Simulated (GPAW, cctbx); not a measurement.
# Bonding in CdIr as X-rays see it

Question: by how much does bonding change the X-ray structure factors of CdIr, how firmly does DFT give the change, and what does a routine refinement make of it?

The cell comes from substitution in a known structure type and wasn't matched to any measured phase. All numbers below are calculated.

**1. Find the equilibrium geometry**

The density hangs on the geometry, so cell and atoms are relaxed first, with the symmetry held. The cutoff is set higher than for the density because stress converges slowly with plane waves.

Settings: GPAW 26.7.0, PBE, 570 eV, 7×7×4 k-points (along the axes of the calculation cell), Fermi–Dirac width 0.1 eV, BFGS to 0.03 eV/Å.

```text
cell
1.0
     2.976000000    0.000000000    0.000000000
    -1.488000000    2.577291602    0.000000000
     0.000000000    0.000000000    4.524000000
Ir Cd
1 1
Direct
0.000000000 0.000000000 0.000000000
0.666666667 0.333333333 0.500000000
```

```console
$ OMP_NUM_THREADS=1 mpirun -n 4 gpaw python run.py > gpaw.log
```

```text
BFGS:    0       -9.910087        0.912814
BFGS:    1       -9.930806        0.698889
BFGS:    2       -9.962032        0.555621
BFGS:    3       -9.965768        0.410470
BFGS:    4       -9.971067        0.020760
cell  2.8856 2.8856 4.6227  90.00 90.00 120.00
volume 33.335 A^3, largest force 0.000 eV/A, largest stress 0.20 GPa
```

After 4 steps the volume has changed by -3.9 % and the energy by -0.061 eV; the largest stress left is 0.20 GPa. It took 14 s on 4 cores of Intel(R) Xeon(R) Platinum 8488C (Sapphire Rapids) (shared host), peak memory 0.78 GiB.

Relaxed structure: P-6m2 (no. 187), a = 2.8856 Å, b = 2.8856 Å, c = 4.6227 Å, α = 90.00°, β = 90.00°, γ = 120.00°.

| atom | mult. | x | y | z |
| --- | --- | --- | --- | --- |
| Ir1 | 1 | 0 | 0 | 0 |
| Cd1 | 1 | 2/3 | 1/3 | 1/2 |

**2. Density and charge transfer**

X-rays see the whole electron density, so the PAW density is rebuilt with its core regions. Subtracting spherical free atoms from the same code cancels the cores and leaves the deformation density Δρ, the part due to bonding.

Settings: PBE, 450 eV, 9×9×5 k-points (along the axes of the calculation cell), Fermi–Dirac width 0.1 eV; primitive cell of 2 atoms.

```console
$ OMP_NUM_THREADS=1 mpirun -n 4 gpaw python run.py > gpaw.log
```

```text
|iter:   1|       0s |  -10.673670 | -0.11 |       |
|iter:   2|       0s |  -10.376826 | -2.24 | -1.28 |
|iter:   3|       1s |   -9.880062 | -1.87 | -1.35 |
...
|iter:   7|       1s |   -9.847969c| -4.77 | -2.94 |
|iter:   8|       2s |   -9.847978c| -6.51 | -3.93 |
|iter:   9|       2s |   -9.847976c| -7.68c| -4.41c|
```

```text
grid (30, 30, 48)  electrons 125.000  moved by bonding 0.446 e
deformation density beyond 0.5 A of the nuclei: max 0.159, min -0.175 e/A^3
atom        x       y       z   Voronoi charge  moment
Ir1    0.0000  0.0000  0.0000     -0.209       0.00
Cd2    0.6667  0.3333  0.5000      0.209       0.00
mean inner potential of superposed free atoms 29.365 V
total magnetic moment 0.000 muB
```

Deformation density in a plane through the shortest contact of the Ir atom at the origin, in 0.01 e/Å³ (clipped at ±99); x from -1.6 to 4.4 Å, y from 2.4 down to -2.4 Å:

```text
 -7   .   .  -3  -6   1   3   3   4   3   2   1   1   1   1   0
 -4  -6  -6  -8  -1   3   3   4   4   3   2   1   0   0   0   0
  0  -1  -1   1   2   3   4   3   3   3   2   1   0   0   0   0
  1   2   2   3   2   1   3   4   3   2   0  -2  -1  -1   0   0
  2   2   1   4   6  -6  -1   3   2  -1  -7  -7  -6  -2  -1   0
  2   2  -1  -4   . -12   0   2   1  -7  -2   .  -3  -6  -1   1
  1   1   8   .   .   .   8   3   1  -8   .   .   .  -8  -1   2
  1   1   0 -13   .  -5  -1   2   1  -6  -2   .  -1  -8   1   3
  2   2  -2  -6   6   3   1   2   2  -2  -6  -7  -7  -2   2   3
  2   3   3   1   0   2   2   2   1   1   0   0   1   2   3   4
  3   4   3   2   1   1   1   1   1   1   2   2   3   2   0   2
  4   4   2   2   1   0   0   0   0   1   2   1   2  13  -7  -5
  3   3   2   1   0   0   0  -1   0   1   2   1  -5   .   .   5
```

Atoms in or within 0.15 Å of the plane: Ir (0.0, 0.0), Cd (2.9, 0.0) Å. Dots mark points within about 0.45 Å of a nucleus; large values next to them are atomic features.

Ir gains most (-0.21 e) and Cd loses most (+0.21 e), as electronegativity suggests. Along the shortest contact from the Ir atom at the map's origin, Ir–Cd at 2.85 Å, Δρ is +0.03 e/Å³ at the midpoint and highest, +0.14, 0.58 Å from Ir (points within 0.5 Å of a nucleus left out): little piles up between the atoms. At the midpoints of other shortest contacts it is +0.04 (Ir–Ir, 2.89 Å) and 0.00 (Cd–Cd, 2.89 Å) e/Å³. Point values carry grid noise of about 0.01 e/Å³. The run needed 9 iterations, 6 s.

**3. From the density to structure factors**

The Fourier components of Δρ, added to those of the free atoms, give the static X-ray structure factors; the Mott–Bethe relation turns them into the Fourier components V of the potential that fast electrons feel.

```text
static structure factors of the conventional cell: F in electrons, V (Mott-Bethe) in volts
   h  k  l      d  |F| table  |F| free   |F| DFT   change   |V| free  |V| DFT  change %
   0  0  1  4.6227    27.939    27.913    28.186    0.273     3.194    2.391    -25.1
   1  0  0  2.4990    56.806    56.745    56.760    0.015     9.249    9.251      0.0
   0  0  2  2.3114   101.891   101.761   101.501   -0.260    17.071   17.261      1.1
   1  0  1  2.1983    87.887    87.769    87.679   -0.090    14.283   14.344      0.4
   1  0  2  1.6968    50.552    50.494    50.448   -0.045     6.789    6.803      0.2
   0  0  3  1.5409    24.105    24.089    23.866   -0.223     1.603    1.676      4.5
   1  1  0  1.4428    85.522    85.446    85.535    0.089    11.321   11.296     -0.2
   1  1  1  1.3773    23.448    23.423    23.427    0.004     1.455    1.453     -0.1
   1  0  3  1.3116    71.704    71.660    71.654   -0.006     8.905    8.905      0.0
   2  0  0  1.2495    44.489    44.459    44.486    0.027     4.999    4.992     -0.1
   1  1  2  1.2239    78.883    78.855    78.940    0.085     9.505    9.487     -0.2
   2  0  1  1.2062    68.726    68.701    68.774    0.073     8.124    8.109     -0.2
   0  0  4  1.1557    76.511    76.499    76.388   -0.111     8.907    8.927      0.2
   2  0  2  1.0992    41.732    41.709    41.750    0.041     4.328    4.321     -0.2
```

The largest X-ray change is +0.27 e on 001, 1.0 % of |F|. For electrons V goes as (Z − F)/g², so a change of F counts against Z − F, which is small at low angle and wherever the atoms' terms cancel: |V| of 001 moves by -25.1 % (3.19 to 2.39 V) against +1.0 % in |F|. The last three rows still change by up to 0.11 e, so the effect has not died out in this range. The tabulated Hartree–Fock atoms differ from the free DFT atoms by up to 0.13 e, so the choice of reference atom matters too.

**4. The functional ladder**

The same geometry is run with other functionals, to see whether the bonding signal is larger than the spread between approximations. Free atoms are LDA for LDA and PBE otherwise. Any other changed setting is in the row's label.

| run | ΔF 001 (e) | ΔF 002 (e) | ΔF 003 (e) | q(Ir) (e) | moved (e) | time |
| --- | --- | --- | --- | --- | --- | --- |
| PBE | +0.273 | -0.260 | -0.223 | -0.209 | 0.446 | 6 s |
| LDA | +0.268 | -0.256 | -0.209 | -0.204 | 0.428 | 5.7 s |
| RPBE | +0.279 | -0.253 | -0.231 | -0.215 | 0.456 | 6 s |

At the base's settings ΔF(001) spans +0.268 to +0.279 e, a spread of 4 % of the PBE value; over the three listed reflections the spread is at most 10 %, so sign and size hold across the functionals. Times are from shared hosts.

**5. What a spherical-atom refinement makes of it**

Routine crystallography fits spherical atoms. To see the bias, intensities are simulated from tabulated atoms plus the DFT change ΔF, so that bonding alone can misfit (1544 reflections of the full sphere, merged to the counts below, to 0.45 Å, 0.5 % proportional noise plus counting noise, assumed isotropic U as listed, Δρ smeared by the mean U) and refined with cctbx over different ranges.

| range | data | R1 | GooF | U Ir1 (true 0.0026) | U Cd1 (true 0.0031) | largest shift (Å) | Δρ max, min (e/Å³) |
| --- | --- | --- | --- | --- | --- | --- | --- |
| all data | 189 | 0.0025 | 1.06 | 0.0026 | 0.0031 | 0.0000 | 0.39, -0.47 |
| low resolution, d > 0.84 | 38 | 0.0024 | 1.32 | 0.0026 | 0.0030 | 0.0000 | 0.21, -0.16 |
| high order, d < 0.75 | 141 | 0.0025 | 0.98 | 0.0026 | 0.0031 | 0.0000 | 0.31, -0.28 |
| occupancies free, d > 0.7 | 58 | 0.0024 | 1.24 | 0.0026 | 0.0032 | 0.0000 | 0.16, -0.23 |

With all data GooF is 1.06, diluted by the many high-angle data; the misfit shows at low resolution; the top residual peak lies 1.85 Å from Ir and 1.85 Å from Ir. No U is off by more than 3 s.u. at low resolution. Symmetry fixes every coordinate, so the shifts are zero by construction. With Ir1 held at 1 and the scale free, the other occupancies refine to Cd1 1.001(0.002), within three s.u. of full.

**6. Answer**

Bonding moves 0.45 e in the primitive cell of CdIr and changes the structure factors of the conventional cell in the table above by at most 0.27 e (001, 1.0 %). The shortest bond, Ir–Cd, has Δρ = +0.03 e/Å³ at its midpoint. At the base's settings ΔF(001) spans +0.268 to +0.279 e, a spread of 4 % of the PBE value; over the three listed reflections the spread is at most 10 %, so sign and size hold across the functionals. With all data GooF is 1.06, diluted by the many high-angle data. Limits: static density, frozen cores, no spin–orbit coupling.

[Outputs are excerpts: Python notices, other lines and further rows are left out; steps that failed or that the build refused (PBEsol, TPSS) are not shown.]

[Logs are printed without paths, hosts, clocks, repeated set-up lines and the standing remarks that a program may print on its own settings, such as how far it seeks lower states.]
